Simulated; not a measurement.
# Si on Au(111): change of the work function, part 4 of 5

Wanted: Δφ(θ) for Si/Au(111), starting from the fcc site.

Plane-wave DFT, r2SCAN, built-in PAW (the session's first sound run).

So far, work function, upper face (eV): step 2 (the clean slab) 5.14; step 3 (17 atoms, coverage 0.25 ML, cell 2x2) 5.04; step 4 (18 atoms, coverage 0.5 ML, cell 2x2) 4.98.

### Step 5. The covered slab, k-mesh 12×12×1, coverage 1 ML

System of this step: Si/Au(111). The cell holds 5 atoms: 4 Au and 1 Si. Its edges and angles: a = 2.885 Å, b = 2.885 Å, c = 27.179 Å, α = 90.0°, β = 90.0°, γ = 60.0°. Vacuum lies along c.

Another coverage, to see how the dipoles act on each other as their distance changes.

The input, input.yaml:

```yaml
crystal:
  lattice:
    - [2.8849956672, 0.0, 0.0]
    - [1.4424978336, 2.4984795376, 0.0]
    - [0.0, 0.0, 27.1785518648]
  atoms:
    - { symbol: Au, position: [0.0, 0.0, 0.331143471] }
    - { symbol: Au, position: [0.3333333333, 0.3333333333, 0.4178143543] }
    - { symbol: Au, position: [0.6666666667, 0.6666666667, 0.5057298661] }
    - { symbol: Au, position: [0.0, 0.0, 0.5957134081] }
    - { symbol: Si, position: [0.3333333333, 0.3333333333, 0.668856529] }
kpoints:
  mp_grid: { grid: [12, 12, 1] }
hamiltonian:
  xc: r2scan
scf:
  occupations: { method: fermi_dirac, width: 0.1 }
  convergence: { dr2_threshold: 1.0e-08 }
efield:
  axis: 3
  dipole_correction: true
  ramp_position: 0.97
  ramp_width: 0.06
relax:
  f_tol: 0.02
  max_steps: 60
  constraints: [{ sites: [0, 1] }]
output:
  bader: true
  write_potential: true
  write_density: true
  volumetric_format: npy
```

Launch:

```sh
$ dft run input.yaml --threads 4 --pin off --max-ram 12288MiB --backend cpu --events-out ev --progress --plain --runs-dir out
```

Numbers of over 12 decimals in the logs are rounded to 6 here.

Log:

```text
[...]
Crystal: 5 atoms, lattice volume = 195.906 Å³
Basis set: ecut = 500 eV, 4935 PW (Γ), exchange–correlation on 96×96×800 points (64 copies of the dense FFT grid, shifted against one another)
Bands: 48, of which v1, the nominal top of the filled ones, is band 40 counted from 1 (39 counted from 0)
Symmetry: 6 space group operations
[...]
- { symbol: Au, position: [0.666667, 0.666667, 0.506747] }
[...]
- { symbol: Si, position: [0.333333, 0.333333, 0.673896] }
--- Bader charges: 5 sites ---
  site symbol  charge [e]  shift [e]
     0     Au     -0.0311     0.0000
     1     Au      0.0317     0.0000
     2     Au     -0.0369     0.0000
     3     Au     -0.2907     0.0005
     4     Si      0.3270     0.0005
  estimated error of the sums over rays = 3.6e-4 e
[key lines of the parts left out:]
SCF converged after 7 iterations
Free energy (F): -53291.700313 eV
Fermi energy:    5.062108 eV
Dipole field:    D = 0.012518 V/Å  (p = 0.013552 e·Å, saw-weighted, corrected)
Work function:   Φ+ = 4.8134 eV   Φ− = 5.1536 eV
```

Elapsed: 51 s, on 4 threads of Arm Neoverse V1, shared host; peak memory 1 GiB.

Step by step:

```csv
step,energy less that of the first step (eV),largest force component (eV/Å)
1,0.0000,0.5451
2,-0.0249,0.1671
3,-0.0296,0.0133
```

The run keeps the 6 symmetry operations that it works with, so distortions that break them were not tested.

The atoms that moved most (Å):

| atom | dx | dy | dz | length |
| --- | --- | --- | --- | --- |
| Si5 | 0.000 | 0.000 | 0.137 | 0.137 |
| Au4 | 0.000 | 0.000 | 0.031 | 0.031 |
| Au3 | 0.000 | 0.000 | 0.028 | 0.028 |

Final coordinates:

```xyz
5
Lattice="2.8850 0.0000 0.0000 1.4425 2.4985 0.0000 0.0000 0.0000 27.1786" Properties=species:S:1:pos:R:3
Au    0.0000    0.0000    9.0000
Au    1.4425    0.8328   11.3556
Au    2.8850    1.6657   13.7727
Au    0.0000    0.0000   16.2212
Si    1.4425    0.8328   18.3155
```

Running mean over 2.356 Å of the planar mean; the ramp of the sawtooth is left out. The electron's electrostatic potential energy less the Fermi level by z:

z (Å), electron's electrostatic potential energy less the Fermi level (eV) and a bar from the least value:
```
      3.5        5.2 ##############################
      4.0        5.2 ##############################
      4.5        5.2 ##############################
      5.0        5.2 ##############################
      5.5        5.1 ##############################
      6.0        5.1 ##############################
      6.5        4.9 ##############################
      7.0        4.1 ############################
      7.5        1.2 ######################
      8.0       -3.3 ##############
      8.5       -6.9 #######
      9.0       -8.1 ####
      9.5       -8.4 ####
     10.0       -8.5 ###
     10.5       -8.6 ###
     11.0       -8.6 ###
     11.5       -8.6 ###
     12.0       -8.3 ####
     12.5       -8.0 ####
     13.0       -8.1 ####
     13.5       -8.4 ####
     14.0       -8.4 ####
     14.5       -8.0 ####
     15.0       -7.9 #####
     15.5       -8.2 ####
     16.0       -8.9 ###
     16.5       -9.6 #
     17.0      -10.2 
     17.5       -9.8 #
     18.0       -7.9 ####
     18.5       -6.6 #######
     19.0       -4.7 ###########
     19.5       -1.0 ##################
     20.0        2.7 #########################
     20.5        4.3 ############################
     21.0        4.7 #############################
     21.5        4.8 #############################
     22.0        4.8 #############################
     22.5        4.8 #############################
     23.0        4.8 #############################
     23.5        4.8 #############################
     24.0        4.8 #############################
```

The relaxation took 3 steps and lowered the energy by 0.030 eV; the largest force on the free atoms ends at 0.013 eV/Å.

The covered face has 4.81 eV, -0.33 eV against the clean one; the bare back face has moved by +0.06 eV, a measure of how thin the slab is.

### Step 6. Work function against coverage

This step: plane-wave DFT, r2SCAN, built-in PAW; work function against coverage.

The runs are now put side by side.

This step gave:

- work function of the clean face: 5.143 eV
- largest change of the work function: -0.3296 eV

Table of work function of the covered face by coverage:

| coverage (adsorbates/nm²) | work function of the covered face (eV) |
| --- | --- |
| 0.00 | 5.14 |
| 3.47 | 5.04 |
| 6.94 | 4.98 |
| 13.87 | 4.81 |

The dipole per adsorbate comes from the change of the cell's dipole. Coverage, by row:

```csv
coverage (1/nm²),coverage (ML),work function (eV),change (eV),"dipole per adsorbate, positive end outwards (debye)",mean height of the added atoms over the highest substrate atom (Å)
3.468,0.25,5.04,-0.1033,0.199,1.679
6.937,0.5,4.979,-0.164,0.101,0.7128
13.87,1,4.813,-0.3296,0.074,2.094
```

### Step 7. The 0.25 ML cell at another level of theory, cutoff 420 eV, functional PBEsol

This step: plane-wave DFT, PBEsol, built-in PAW.

System of this step: Si/Au(111). The cell holds 17 atoms: 16 Au and 1 Si. Cell: a = 5.770 Å, b = 5.770 Å, c = 27.179 Å, α = 90.0°, β = 90.0°, γ = 60.0°. Vacuum lies along c.

The geometry is kept and the functional is PBEsol; other changes against the main runs: cutoff 500 → 420.

The input, input.yaml:

```yaml
crystal:
  lattice:
    - [5.7699913344, 0.0, 0.0]
    - [2.8849956672, 4.9969590752, 0.0]
    - [0.0, 0.0, 27.1785518648]
  atoms:
    - { symbol: Au, position: [0.0, 0.0, 0.331143471] }
    - { symbol: Au, position: [0.1666666667, 0.1666666667, 0.4178143543] }
    - { symbol: Au, position: [0.3333230565, 0.3333230565, 0.5062301708] }
    - { symbol: Au, position: [-0.0046457893, -0.0046457893, 0.5978455798] }
    - { symbol: Au, position: [0.0, 0.5, 0.331143471] }
    - { symbol: Au, position: [0.1666666667, 0.6666666667, 0.4178143543] }
    - { symbol: Au, position: [0.3333230565, 0.833353887, 0.5062301708] }
    - { symbol: Au, position: [-0.0046457893, 0.5092915786, 0.5978455798] }
    - { symbol: Au, position: [0.5, 0.0, 0.331143471] }
    - { symbol: Au, position: [0.6666666667, 0.1666666667, 0.4178143543] }
    - { symbol: Au, position: [0.833353887, 0.3333230565, 0.5062301708] }
    - { symbol: Au, position: [0.5092915786, -0.0046457893, 0.5978455798] }
    - { symbol: Au, position: [0.5, 0.5, 0.331143471] }
    - { symbol: Au, position: [0.6666666667, 0.6666666667, 0.4178143543] }
    - { symbol: Au, position: [0.8333333333, 0.8333333333, 0.5069830601] }
    - { symbol: Au, position: [0.5, 0.5, 0.5973019158] }
    - { symbol: Si, position: [0.1666666667, 0.1666666667, 0.6596284284] }
kpoints:
  mp_grid: { grid: [6, 6, 1] }
hamiltonian:
  xc: pbesol
scf:
  occupations: { method: fermi_dirac, width: 0.1 }
  convergence: { dr2_threshold: 1.0e-08 }
efield:
  axis: 3
  dipole_correction: true
  ramp_position: 0.97
  ramp_width: 0.06
output:
  write_potential: true
  write_density: true
  volumetric_format: npy
```

Log:

```text
[...]
Crystal: 17 atoms, lattice volume = 783.623 Å³
Basis set: ecut = 420 eV, 15403 PW (Γ)
Bands: 185, of which v1, the nominal top of the filled ones, is band 154 counted from 1 (153 counted from 0)
Symmetry: 6 space group operations
[...]
k-points: 7 of 36 (time reversal used)
[...]
SCF iter   1: F=—  HF=-208731.256661 eV  |F-HF|=—  |Δ(HF+E_count)|=         —  Δρ=4.99e-3  dr2=9.47e-1  ethr=1.77e-3  p=-0.002 e·Å  D=-5.76e-4 V/Å  ΔV_dip=0.02 eV  dr2_dipole=1.14e-1  V_vac-E_F(+/−)=4.85/4.84 eV  ⟨swp⟩=7.7  Hψ=5573  notcnv=0  defer=88
[...]
SCF iter  10: F=-208731.174634 eV  HF=-208731.174634 eV  |F-HF|=3.67e-9  |Δ(HF+E_count)|=   4.53e-8  Δρ=5.67e-7  dr2=3.29e-9  ethr=3.25e-12  p=0.069 e·Å  D=1.58e-2 V/Å  ΔV_dip=-0.43 eV  dr2_dipole=2.10e-10  V_vac-E_F(+/−)=4.93/5.36 eV  ⟨swp⟩=19.0  Hψ=5564  notcnv=0
SCF 1 converged in 10 iterations: F = -208731.174634 eV  dr2 = 3.29e-9
[...]
SCF converged after 10 iterations
Free energy (F): -208731.174634 eV
[...]
Internal energy: -208730.926915 eV  (E = F + TS)
E sigma→0 (E₀):  -208731.050774 eV
Entropy (-TS):   -0.247719 eV (-14.572 meV/atom)
Fermi energy:    4.022987 eV
Dipole field:    D = 0.015809 V/Å  (p = 0.068462 e·Å, saw-weighted, corrected)
Work function:   Φ+ = 4.9343 eV   Φ− = 5.3640 eV
[...]
--- Band table (eV; the first three rows and the last of 7) ---
  k-point 0: bands = [... 150 lower, 3.6207, 3.6207, 4.3362, 4.5081, 4.5934, 4.5934, 5.0797, 5.0797, ... 27 higher]
  k-point 1: bands = [... 150 lower, 3.3887, 3.7380, 3.7684, 4.0091, 4.2539, 4.3215, 4.7510, 4.8910, ... 27 higher]
  k-point 2: bands = [... 150 lower, 2.9374, 3.7617, 3.8125, 3.9724, 4.1308, 4.3568, 4.8905, 5.0307, ... 27 higher]
  k-point 6: bands = [... 150 lower, 2.1090, 2.6380, 2.8145, 3.2494, 4.2413, 4.6144, 5.0055, 5.8498, ... 27 higher]
```

Wall time 48 s (4 threads); peak memory 3.1 GiB; 3.1 min of CPU time.

Numbers from this step:

```
energy at zero smearing        : -208731.0508 eV
work function, upper face      : 4.934 eV
work function, lower face      : 5.364 eV
dipole along the normal        : 0.06846 e·Å
step between the vacuum levels : -0.4297 eV
```

The work function comes to 4.93 eV, -0.11 eV from the first level.

### Step 8. The 0.25 ML cell at another level of theory, cutoff 420 eV, functional LDA

This step: plane-wave DFT, LDA, built-in PAW.

The geometry is kept and the functional is LDA; other changes against the main runs: cutoff 500 → 420.

Edit input.yaml of step 7 so:

```diff
@@ -26,3 +26,3 @@
 hamiltonian:
-  xc: pbesol
+  xc: lda
 scf:
```

Log:

```text
[...]
Crystal: 17 atoms, lattice volume = 783.623 Å³
Basis set: ecut = 420 eV, 15403 PW (Γ)
Bands: 185, of which v1, the nominal top of the filled ones, is band 154 counted from 1 (153 counted from 0)
Symmetry: 6 space group operations
[...]
k-points: 7 of 36 (time reversal used)
[...]
SCF iter   1: F=—  HF=-206443.397163 eV  |F-HF|=—  |Δ(HF+E_count)|=         —  Δρ=5.86e-3  dr2=1.05e0  ethr=1.77e-3  p=-0.002 e·Å  D=-5.76e-4 V/Å  ΔV_dip=0.02 eV  dr2_dipole=1.95e-1  V_vac-E_F(+/−)=5.06/5.04 eV  ⟨swp⟩=7.6  Hψ=5544  notcnv=0  defer=82
[...]
SCF iter  10: F=-206443.291833 eV  HF=-206443.291833 eV  |F-HF|=4.54e-9  |Δ(HF+E_count)|=   3.22e-8  Δρ=5.99e-7  dr2=3.01e-9  ethr=3.25e-12  p=0.088 e·Å  D=2.04e-2 V/Å  ΔV_dip=-0.55 eV  dr2_dipole=1.02e-10  V_vac-E_F(+/−)=5.09/5.64 eV  ⟨swp⟩=18.3  Hψ=5477  notcnv=0
SCF 1 converged in 10 iterations: F = -206443.291833 eV  dr2 = 3.01e-9
[...]
SCF converged after 10 iterations
Free energy (F): -206443.291833 eV
[...]
Internal energy: -206443.043340 eV  (E = F + TS)
E sigma→0 (E₀):  -206443.167587 eV
Entropy (-TS):   -0.248493 eV (-14.617 meV/atom)
Fermi energy:    3.814214 eV
Dipole field:    D = 0.020409 V/Å  (p = 0.088381 e·Å, saw-weighted, corrected)
Work function:   Φ+ = 5.0862 eV   Φ− = 5.6409 eV
[...]
--- Band table (eV; the first three rows and the last of 7) ---
  k-point 0: bands = [... 150 lower, 3.4371, 3.4371, 4.1439, 4.3038, 4.3957, 4.3957, 4.8712, 4.8712, ... 27 higher]
  k-point 1: bands = [... 150 lower, 3.1783, 3.5398, 3.5684, 3.8032, 4.0478, 4.1173, 4.5511, 4.6888, ... 27 higher]
  k-point 2: bands = [... 150 lower, 2.7288, 3.5529, 3.6029, 3.7628, 3.9232, 4.1475, 4.6729, 4.8232, ... 27 higher]
  k-point 6: bands = [... 150 lower, 1.9078, 2.4303, 2.6057, 3.0430, 4.0284, 4.3957, 4.7849, 5.6082, ... 27 higher]
```

Run time: 49 s. Hardware: 4 threads; peak memory 3.1 GiB.

Numbers from this step:

* energy at zero smearing: -206443.1676 eV
* work function, upper face: 5.086 eV
* work function, lower face: 5.641 eV
* dipole along the normal: 0.08838 e·Å
* step between the vacuum levels: -0.5547 eV

The work function comes to 5.09 eV, +0.05 eV from the first level.

### Step 9. The 0.25 ML cell at another level of theory, cutoff 750 eV, functional PBE

This step: plane-wave DFT, PBE, JTH PAW.

The geometry is kept and the functional is PBE; other changes against the main runs: JTH PAW files and cutoff 500 → 750.

Edit input.yaml of step 8 so:

```diff
@@ -26,3 +26,4 @@
 hamiltonian:
-  xc: lda
+  xc: pbe
+  pseudopotentials: { kind: paw, source: jth }
 scf:
```

Log:

```text
[...]
k-point 0: bands = [... 86 lower, 2.2114, 2.2114, 2.8992, 3.0919, 3.1455, 3.1455, 3.6356, 3.6356, ... 14 higher]
  k-point 1: bands = [... 86 lower, 1.9268, 2.2898, 2.3162, 2.5722, 2.7968, 2.8728, 3.3138, 3.4538, ... 14 higher]
  k-point 2: bands = [... 86 lower, 1.4736, 2.2920, 2.3434, 2.5019, 2.6608, 2.8945, 3.4372, 3.5763, ... 14 higher]
  k-point 6: bands = [... 86 lower, 0.6191, 1.1651, 1.3417, 1.7697, 2.7822, 3.1534, 3.5418, 4.4076, ... 14 higher]
[key lines of the parts left out:]
SCF converged after 11 iterations
Free energy (F): -169371.238863 eV
Fermi energy:    2.560757 eV
Dipole field:    D = 0.012137 V/Å  (p = 0.052561 e·Å, saw-weighted, corrected)
Work function:   Φ+ = 4.8988 eV   Φ− = 5.2287 eV
```

The job ended after 84 s (4 threads; peak memory 4.9 GiB; 5.5 min of CPU time).

The work function comes to 4.90 eV, -0.14 eV from the first level.

### Step 10. The series together

Times are for 4 threads of Arm Neoverse V1, shared host. The runs compared:

```csv
no.,functional,"work function, upper face (eV)",dipole along the normal (e·Å),time,memory (GiB)
1,pbesol,4.934,0.06846,48 s,3.1
2,lda,5.086,0.08838,49 s,3.1
3,pbe,4.899,0.05256,84 s,4.9
```

[end of part 4 of 5]

[Logs are printed without paths, hosts, clocks, repeated set-up lines and the standing remarks that a program may print on its own settings, such as how far it seeks lower states.]

[Hosts, paths, dates, database ids (printed as entryN), source tags and the programs' standing remarks are cut or masked in the printed files.]

[Maps of the electrostatic potential energy from the program leave out the sawtooth potential of an applied field or a dipole correction, so their vacuum need not be flat; planar profiles and work functions include it.]
